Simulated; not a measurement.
# Gap series from Pd(111) / 4.75 Å vacuum / Pd(111)

The current across several gaps between the same faces, first Pd(111) / 4.75 Å vacuum / Pd(111).

Calculated with an electronic-structure code; plane-wave DFT, LDA, PAW files; density and current solved under bias between two reservoirs (Landauer), atoms on ideal sites; PAW set soft_1.

This is a report of a sequence of runs, with most program output left out.

## (1) Set-up

The cell holds 22 atoms: 22 Pd. Cell: a = 2.751 Å, b = 2.751 Å, c = 63.666 Å, α = 90.0°, β = 90.0°, γ = 120.0°. It derives from Pd. Regions: left lead, 11 atoms (11 Pd); right lead, 11 atoms (11 Pd). Vacuum lies along c.

## (2) Gap of 4.75 Å

The density is solved on a 8×8 mesh with one point along the slab's normal, since vacuum closes the cell; the transmission takes a finer 24×24 mesh, because tunnelling weighs small parts of the zone. The current is taken at 300 K, and the energy step of 0.036 eV resolves that Fermi function; the density is filled with the wider smearing of 0.1 eV, which the coarser mesh needs. The outer part of each lead acts as a reservoir.

Contents of input.yaml:

```yaml
crystal:
  lattice:
    - [2.7505039575, 0.0, 0.0]
    - [-1.3752519787, 2.3820063004, 0.0]
    - [0.0, 0.0, 63.6655415419]
  atoms:
    - { symbol: Pd, position: [0.0, 0.0, 0.109949587] }
    - { symbol: Pd, position: [0.3333333333, 0.6666666667, 0.1452241959] }
    - { symbol: Pd, position: [0.6666666667, 0.3333333333, 0.1804988048] }
    - { symbol: Pd, position: [0.0, 0.0, 0.2157734137] }
    - { symbol: Pd, position: [0.3333333333, 0.6666666667, 0.2510480225] }
    - { symbol: Pd, position: [0.6666666667, 0.3333333333, 0.2863226314] }
    - { symbol: Pd, position: [0.0, 0.0, 0.3215972403] }
    - { symbol: Pd, position: [0.3333333333, 0.6666666667, 0.3568718492] }
    - { symbol: Pd, position: [0.6666666667, 0.3333333333, 0.3921464581] }
    - { symbol: Pd, position: [0.0, 0.0, 0.427421067] }
    - { symbol: Pd, position: [0.3333333333, 0.6666666667, 0.4626956758] }
    - { symbol: Pd, position: [0.0, 0.0, 0.5373043242] }
    - { symbol: Pd, position: [0.3333333333, 0.6666666667, 0.572578933] }
    - { symbol: Pd, position: [0.6666666667, 0.3333333333, 0.6078535419] }
    - { symbol: Pd, position: [0.0, 0.0, 0.6431281508] }
    - { symbol: Pd, position: [0.3333333333, 0.6666666667, 0.6784027597] }
    - { symbol: Pd, position: [0.6666666667, 0.3333333333, 0.7136773686] }
    - { symbol: Pd, position: [0.0, 0.0, 0.7489519775] }
    - { symbol: Pd, position: [0.3333333333, 0.6666666667, 0.7842265863] }
    - { symbol: Pd, position: [0.6666666667, 0.3333333333, 0.8195011952] }
    - { symbol: Pd, position: [0.0, 0.0, 0.8547758041] }
    - { symbol: Pd, position: [0.3333333333, 0.6666666667, 0.890050413] }
kpoints:
  mp_grid: { grid: [8, 8, 1] }
hamiltonian:
  xc: lda
  pseudopotentials: { kind: paw, paw: { folder: soft_1 }, xc_functional: pbe }
scf:
  occupations: { method: fermi_dirac, width: 0.1 }
  max_iter: 80
output:
  current_voltage:
    leads: [[4, 5], [15, 16]]
    bias: [0.6]
    kmesh: [24, 24]
    de: 0.036
    electrode_ends: [10, 11]
  write_potential: true
  write_density: true
  volumetric_format: npy
  elf: true
```

Command:

```
dft run input.yaml --threads 4 --pin off --max-ram 15360MiB --backend cpu --events-out ev --progress --plain --runs-dir out
```

The job ended after 6.6 min (4 threads of Arm Neoverse V1, shared host; peak memory 3.6 GiB; 23 min of CPU time).

Numbers from this step:

| Item | Value |
| --- | --- |
| free energy | -150578.9545 eV |
| energy at zero smearing | -150578.2514 eV |
| Fermi energy | 13.79 eV |
| conductance at 0 V | 7.90e13 S/m² |
| conductance at 0 V per cell | 0.06682 G₀ |
| current at 0.6 V | 3.45e-6 A |
| voltage drop at 0.6 V | 0.5869 V |
| cell area | 6.552 Å² |
| I/V at the lowest positive bias, per cell | 0.07416 G₀ |

Cell area 6.552 Å². Table of current through one cell, I by bias:

```csv
bias (V),"current through one cell, I (μA)"
0.000,0
0.600,3.45
```

Curves for up to five of the biases; the window between the two Fermi levels is ±V/2. The transmission per spin, zone mean by energy, zero at the mean Fermi level; read off at these points:

```csv
energy (eV),0 V,0.6 V
-0.576,-,0.102
-0.504,-,0.0964
-0.468,-,0.0986
-0.396,-,0.0964
-0.360,-,0.0915
-0.288,0.103,0.0838
-0.252,0.107,0.0765
-0.180,0.0953,0.0729
-0.144,0.0935,0.0736
-0.072,0.0746,0.0759
-0.036,0.0679,0.0753
0.000,0.0653,0.0755
0.036,0.0639,0.0762
0.072,0.0635,0.0752
0.144,0.0641,0.0737
0.180,0.0649,0.0715
0.252,0.0666,0.0683
0.288,0.0682,0.0683
0.360,-,0.0696
0.396,-,0.0707
0.468,-,0.0731
0.504,-,0.0744
0.576,-,0.0765
```

The open channels of the leads at 0 V, zone mean by energy, zero at the Fermi level:

```
energy (eV)  channels left  channels right
     -0.288           1.92            1.92
     -0.252              2               2
     -0.216           1.91            1.91
     -0.180           1.91            1.91
     -0.144           1.93            1.95
     -0.108           1.81            1.81
     -0.072           1.76            1.76
     -0.036           1.39            1.39
      0.000           1.27            1.27
      0.036           1.12            1.12
      0.072           1.06            1.06
      0.108          0.929           0.929
      0.144          0.939           0.939
      0.180          0.908           0.908
      0.216          0.700           0.700
      0.252          0.627           0.627
      0.288          0.502           0.502
```

Hartree potential energy less that at 0 V, planar mean, 0.6 V against z:

z (Å), Hartree potential energy less that at 0 V, planar mean, 0.6 V (eV) and a bar from the least value:
```
        0      0.000 ###############
        2      0.110 #####################
        4      0.219 ##########################
        6      0.298 ##############################
        8      0.299 ##############################
       10      0.299 ##############################
       12      0.298 ##############################
       14      0.298 ##############################
       16      0.299 ##############################
       18      0.297 ##############################
       20      0.294 ##############################
       22      0.291 ##############################
       24      0.290 ##############################
       26      0.291 ##############################
       28      0.289 ##############################
       30      0.290 ##############################
       32     -0.031 #############
       34     -0.295 
       36     -0.295 
       38     -0.293 
       40     -0.290 
       42     -0.290 #
       44     -0.292 
       46     -0.296 
       48     -0.298 
       50     -0.300 
       52     -0.300 
       54     -0.300 
       56     -0.300 
       58     -0.293 
       60     -0.201 #####
       62     -0.092 ##########
```

Valence density in the ca plane at fractional y = 0.667, with atoms of Pd within 0.2 Å of it. It is the smooth field of the valence electrons, not physical close to the nuclei.

Ten steps, logarithmic in the rise over the least value, from '0' (0 e/Å³) to '9' (14 e/Å³), each cell a mean:
```
54223554222222222455322455321222210000000000
54223554222222222455322455321222210000000000
43222443223454322344222344322355320000000000
22112222224787422222211222223688631000000000
21111122236999632221111122124899841000000000
21111222236999632221111122224899841000000000
22112222225787522222211222223688631000000000
43222443223454322343222344322455421000000000
```
Columns run along c (16.0 Å, from fractional 0.72 to 0.97 of the cell), rows up along a (2.8 Å). Atoms in or near the plane, at fractional coordinates: Pd at (0.78, 0.33), Pd at (0.89, 0.33).

ELF in the ca plane at fractional y = 0.667, with atoms of Pd within 0.2 Å of it. It is the smooth field of the valence electrons, not physical close to the nuclei.

Ten even steps from '0' (0.00) to '9' (0.44), each cell a mean:
```
86445887544444445888545788644444443210000000
86445887544444445888545788644445443210000000
75445676445787544676544576544677643210000000
54334444448989744454434444446999963210000000
44333444459757854444333444447965984210000000
44333444459757854444333444447965984210000000
44334444448989844444433444446988963210000000
65445665445787544566444566544688743210000000
```
Columns run along c (16.0 Å, from fractional 0.72 to 0.97 of the cell), rows up along a (2.8 Å). Atoms in or near the plane, at fractional coordinates: Pd at (0.78, 0.33), Pd at (0.89, 0.33).

Electrostatic potential energy in the ca plane at fractional y = 0.667, with atoms of Pd within 0.2 Å of it. With pseudopotentials it is smooth inside the atoms' cores, unlike the true potential.

Values in eV, 5 rows by 16 columns, each cell a mean:
```
  0   8  -6  15  13  15  -4   6   2   0  15  14  18  19  19  19
  6  12   3  13  -2  13   3  10   8   7  10   0  17  19  19  19
 15  17  15   4 -37   1  14  16  16  15  -7 -34  11  19  19  19
 16  17  15   2 -41  -2  16  17  16  16 -11 -38  10  19  19  19
 11  13   7  11 -14  10   9  13  11  10   5 -12  15  19  19  19
```
Columns run along c (16.0 Å, from fractional 0.72 to 0.97 of the cell; values clipped at the 3rd and 97th percentile), rows up along a (2.8 Å). Atoms in or near the plane, at fractional coordinates: Pd at (0.78, 0.33), Pd at (0.89, 0.33).

I/V at 0.6 V is 0.07416 G0 per cell.

By hand: at 0.6 V the transmission averages 0.0741 per spin between −V/2 and V/2, so I ≈ G0 T V = 7.748×10⁻⁵ S × 0.0741 × 0.6 V = 3.4e-6 A, against 3.4e-6 A from the program's sum.

## (3) Gap of 6.5 Å, plane to plane

The gap changes to 6.5 Å.

The cell differs from the one that the last finished run ended in (c 63.666 → 65.416 Å).

Contents of input.yaml:

```yaml
crystal:
  lattice:
    - [2.7505039575, 0.0, 0.0]
    - [-1.3752519787, 2.3820063004, 0.0]
    - [0.0, 0.0, 65.4155415419]
  atoms:
    - { symbol: Pd, position: [0.0, 0.0, 0.1070082099] }
    - { symbol: Pd, position: [0.3333333333, 0.6666666667, 0.1413391506] }
    - { symbol: Pd, position: [0.6666666667, 0.3333333333, 0.1756700913] }
    - { symbol: Pd, position: [0.0, 0.0, 0.210001032] }
    - { symbol: Pd, position: [0.3333333333, 0.6666666667, 0.2443319727] }
    - { symbol: Pd, position: [0.6666666667, 0.3333333333, 0.2786629134] }
    - { symbol: Pd, position: [0.0, 0.0, 0.3129938541] }
    - { symbol: Pd, position: [0.3333333333, 0.6666666667, 0.3473247948] }
    - { symbol: Pd, position: [0.6666666667, 0.3333333333, 0.3816557354] }
    - { symbol: Pd, position: [0.0, 0.0, 0.4159866761] }
    - { symbol: Pd, position: [0.3333333333, 0.6666666667, 0.4503176168] }
    - { symbol: Pd, position: [0.0, 0.0, 0.5496823832] }
    - { symbol: Pd, position: [0.3333333333, 0.6666666667, 0.5840133239] }
    - { symbol: Pd, position: [0.6666666667, 0.3333333333, 0.6183442646] }
    - { symbol: Pd, position: [0.0, 0.0, 0.6526752052] }
    - { symbol: Pd, position: [0.3333333333, 0.6666666667, 0.6870061459] }
    - { symbol: Pd, position: [0.6666666667, 0.3333333333, 0.7213370866] }
    - { symbol: Pd, position: [0.0, 0.0, 0.7556680273] }
    - { symbol: Pd, position: [0.3333333333, 0.6666666667, 0.789998968] }
    - { symbol: Pd, position: [0.6666666667, 0.3333333333, 0.8243299087] }
    - { symbol: Pd, position: [0.0, 0.0, 0.8586608494] }
    - { symbol: Pd, position: [0.3333333333, 0.6666666667, 0.8929917901] }
kpoints:
  mp_grid: { grid: [8, 8, 1] }
hamiltonian:
  xc: lda
  pseudopotentials: { kind: paw, paw: { folder: soft_1 }, xc_functional: pbe }
scf:
  occupations: { method: fermi_dirac, width: 0.1 }
  max_iter: 80
output:
  current_voltage:
    leads: [[4, 5], [15, 16]]
    bias: [0.6]
    kmesh: [24, 24]
    de: 0.036
    electrode_ends: [10, 11]
  write_potential: true
  write_density: true
  volumetric_format: npy
```

The job ended after 6.8 min (4 threads; peak memory 3.4 GiB).

This step gave:

```yaml
free_energy: -150578.9063 eV
energy_at_zero_smearing: -150578.2037 eV
fermi_energy: 13.28 eV
conductance_at_0_v: 2.07e12 S/m²
conductance_at_0_v_per_cell: 0.001752 G₀
current_at_0p6_v: 9.91e-8 A
voltage_drop_at_0p6_v: 0.5992 V
i_v_at_the_lowest_positive_bias_per_cell: 0.002132 G₀
```

Cell area 6.552 Å². Table of current through one cell, I by bias:

```csv
bias (V),"current through one cell, I (nA)"
0.000,0
0.600,99.1
```

I/V at 0.6 V is 0.002132 G0 per cell, against 0.07416 at 4.75 Å.

## (4) Gap of 3.25 Å, plane to plane

The electrodes are moved to 3.25 Å; the physical settings stay.

The cell differs from the one that the last finished run ended in (c 65.416 → 62.166 Å).

input.yaml, the sections that differ from step 3:

```yaml
crystal:
  lattice:
    - [2.7505039575, 0.0, 0.0]
    - [-1.3752519787, 2.3820063004, 0.0]
    - [0.0, 0.0, 62.1655415419]
  atoms:
    - { symbol: Pd, position: [0.0, 0.0, 0.1126025741] }
    - { symbol: Pd, position: [0.3333333333, 0.6666666667, 0.1487283284] }
    - { symbol: Pd, position: [0.6666666667, 0.3333333333, 0.1848540827] }
    - { symbol: Pd, position: [0.0, 0.0, 0.2209798369] }
    - { symbol: Pd, position: [0.3333333333, 0.6666666667, 0.2571055912] }
    - { symbol: Pd, position: [0.6666666667, 0.3333333333, 0.2932313454] }
    - { symbol: Pd, position: [0.0, 0.0, 0.3293570997] }
    - { symbol: Pd, position: [0.3333333333, 0.6666666667, 0.3654828539] }
    - { symbol: Pd, position: [0.6666666667, 0.3333333333, 0.4016086082] }
    - { symbol: Pd, position: [0.0, 0.0, 0.4377343625] }
    - { symbol: Pd, position: [0.3333333333, 0.6666666667, 0.4738601167] }
    - { symbol: Pd, position: [0.0, 0.0, 0.5261398833] }
    - { symbol: Pd, position: [0.3333333333, 0.6666666667, 0.5622656375] }
    - { symbol: Pd, position: [0.6666666667, 0.3333333333, 0.5983913918] }
    - { symbol: Pd, position: [0.0, 0.0, 0.6345171461] }
    - { symbol: Pd, position: [0.3333333333, 0.6666666667, 0.6706429003] }
    - { symbol: Pd, position: [0.6666666667, 0.3333333333, 0.7067686546] }
    - { symbol: Pd, position: [0.0, 0.0, 0.7428944088] }
    - { symbol: Pd, position: [0.3333333333, 0.6666666667, 0.7790201631] }
    - { symbol: Pd, position: [0.6666666667, 0.3333333333, 0.8151459173] }
    - { symbol: Pd, position: [0.0, 0.0, 0.8512716716] }
    - { symbol: Pd, position: [0.3333333333, 0.6666666667, 0.8873974259] }
# kpoints, hamiltonian, scf, output: as in step 3
```

Wall time 6.6 min (4 threads); peak memory 3.2 GiB.

This step gave:

```
free energy                               : -150579.4710 eV
energy at zero smearing                   : -150578.7692 eV
Fermi energy                              : 14.25 eV
conductance at 0 V                        : 5.75e14 S/m²
conductance at 0 V per cell               : 0.4861 G₀
current at 0.6 V                          : 2.08e-5 A
voltage drop at 0.6 V                     : 0.4997 V
I/V at the lowest positive bias, per cell : 0.4469 G₀
```

Cell area 6.552 Å². Table of current through one cell, I by bias:

| bias (V) | current through one cell, I (μA) |
| --- | --- |
| 0.000 | 0 |
| 0.600 | 20.8 |

I/V at 0.6 V is 0.4469 G0 per cell, against 0.002132 at 6.5 Å.

By hand for the two widest gaps: β = ln(0.0742/0.00213) / (6.5 − 4.75) Å = 2.03 Å⁻¹, and ħ²β²/8m = 0.9525 eV Å² × β² = 3.92 eV.

## (5) Cost and result by level

Times are for 4 threads of Arm Neoverse V1, shared host. The series side by side:

```
no.  gap (A, plane to plane)  I/V at the lowest positive bias, per cell (G₀)  current at 0.6 V (A)     time  memory (GiB)
  1                     3.25                                          0.4469               2.08e-5  6.6 min           3.2
  2                     4.75                                         0.07416               3.45e-6  6.6 min           3.6
  3                      6.5                                        0.002132               9.91e-8  6.8 min           3.4
```

The runs together. Transmission per spin at 0 V, zone mean against energy, zero at the Fermi level:

| energy (eV) | 3.25 | 4.75 | 6.5 |
| --- | --- | --- | --- |
| -0.288 | 0.895 | 0.103 | 0.00309 |
| -0.252 | 0.880 | 0.107 | 0.00268 |
| -0.216 | 0.823 | 0.101 | 0.00247 |
| -0.180 | 0.797 | 0.0953 | 0.00230 |
| -0.144 | 0.770 | 0.0935 | 0.00223 |
| -0.108 | 0.746 | 0.0843 | 0.00203 |
| -0.072 | 0.652 | 0.0746 | 0.00180 |
| -0.036 | 0.549 | 0.0679 | 0.00173 |
| 0.000 | 0.470 | 0.0653 | 0.00173 |
| 0.036 | 0.410 | 0.0639 | 0.00174 |
| 0.072 | 0.385 | 0.0635 | 0.00176 |
| 0.108 | 0.385 | 0.0641 | 0.00180 |
| 0.144 | 0.366 | 0.0641 | 0.00184 |
| 0.180 | 0.372 | 0.0649 | 0.00189 |
| 0.216 | 0.376 | 0.0657 | 0.00194 |
| 0.252 | 0.379 | 0.0666 | 0.00200 |
| 0.288 | 0.394 | 0.0682 | 0.00207 |

## (6) Results

```yaml
i_v_at_0p6_v_gap_3p25_a: 0.4469 G0 per cell
i_v_at_0p6_v_gap_4p75_a: 0.07416 G0 per cell
i_v_at_0p6_v_gap_6p5_a: 0.002132 G0 per cell
decay_constant_beta_over_all_gaps: 1.66 Å⁻¹
decay_constant_beta_between_the_two_widest_gaps: 2.03 Å⁻¹
apparent_barrier_2beta_2_8m_from_the_widest_gaps: 3.92 eV
```

Between the two widest gaps the current (at 0.6 V) falls by a factor of 7.6 per ångström (β = 2.0 Å⁻¹), an apparent barrier of 3.9 eV. The gaps are counted from plane to plane of nuclei. Over all gaps β is 1.7 Å⁻¹, lower, since the current saturates towards contact (0.45 G0 per cell at 3.25 Å). An apparent barrier under the work function is expected while the two surface potentials overlap. At 0.6 V the share of the bias that falls between the cuts in the two leads rises from 83 % at 3.25 Å to 99.9 % at 6.5 Å. On every other k-point the current at 6.5 Å differs by up to 5.0 % (at 0.6 V), a sign, though no proof, that the mesh serves.

[Logs are printed without paths, hosts, clocks, repeated set-up lines and the standing remarks that a program may print on its own settings, such as how far it seeks lower states.]

[Hosts, paths, dates, database ids (printed as entryN), source tags and the programs' standing remarks are cut or masked in the printed files.]
